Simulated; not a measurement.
Entries from a set of simulations; values are calculated unless marked as measured.

## Pd(100) / 5.0 Å / 7 layers Au(100) / 5.0 Å / Pd(100) under bias

The cell holds 33 atoms: 26 Pd and 7 Au. Its edges and angles: a = 2.751 Å, b = 2.751 Å, c = 84.127 Å, α = 90.0°, β = 90.0°, γ = 90.0°. It derives from Pd and Au. Regions: left lead, 13 atoms (13 Pd); right lead, 13 atoms (13 Pd); film, 7 atoms (7 Au). Vacuum lies along c.

```
method                                   : plane-wave DFT, PBE, PAW files; density and current solved under bias between two reservoirs (Landauer), atoms on ideal sites; PAW set soft_1
program                                  : unnamed code
settings of one run                      : cutoff 420 eV, 7×7×1 k-mesh, Fermi-Dirac occupations, smearing width 0.1 eV, lead face Pd(100), film Au(100), film layers 7, gap left 5 Å, gap right 5 Å, PAW set soft 1
cost                                     : 2 runs, 55 min in all on 4 threads of Arm Neoverse V1, shared host (the runs of this entry)
notes                                    : The program’s warnings: xc potential rough in thin density. On every other k-point the current without the probe differs by up to 2.8 % (at 0.5 V), a sign, though no proof, that the mesh serves. Spin-orbit coupling is left out, which matters for Au.
conductance at 0 V, with the probe       : 2.5e13 S/m²
current density at 0.5 V, with the probe : 1.25e13 A/m²
voltage drop at 0.5 V, with the probe    : 0.497 V
```

With the voltage probe the junction passes 1.3e13 A/m² at 0.5 V and has a conductance of 2.5e13 S/m² at 0 V. With 0.024 G0 per surface cell the junction is in the tunnelling regime.

[Logs are printed without paths, hosts, clocks, repeated set-up lines and the standing remarks that a program may print on its own settings, such as how far it seeks lower states.]

[Hosts, paths, dates, database ids (printed as entryN), source tags and the programs' standing remarks are cut or masked in the printed files.]
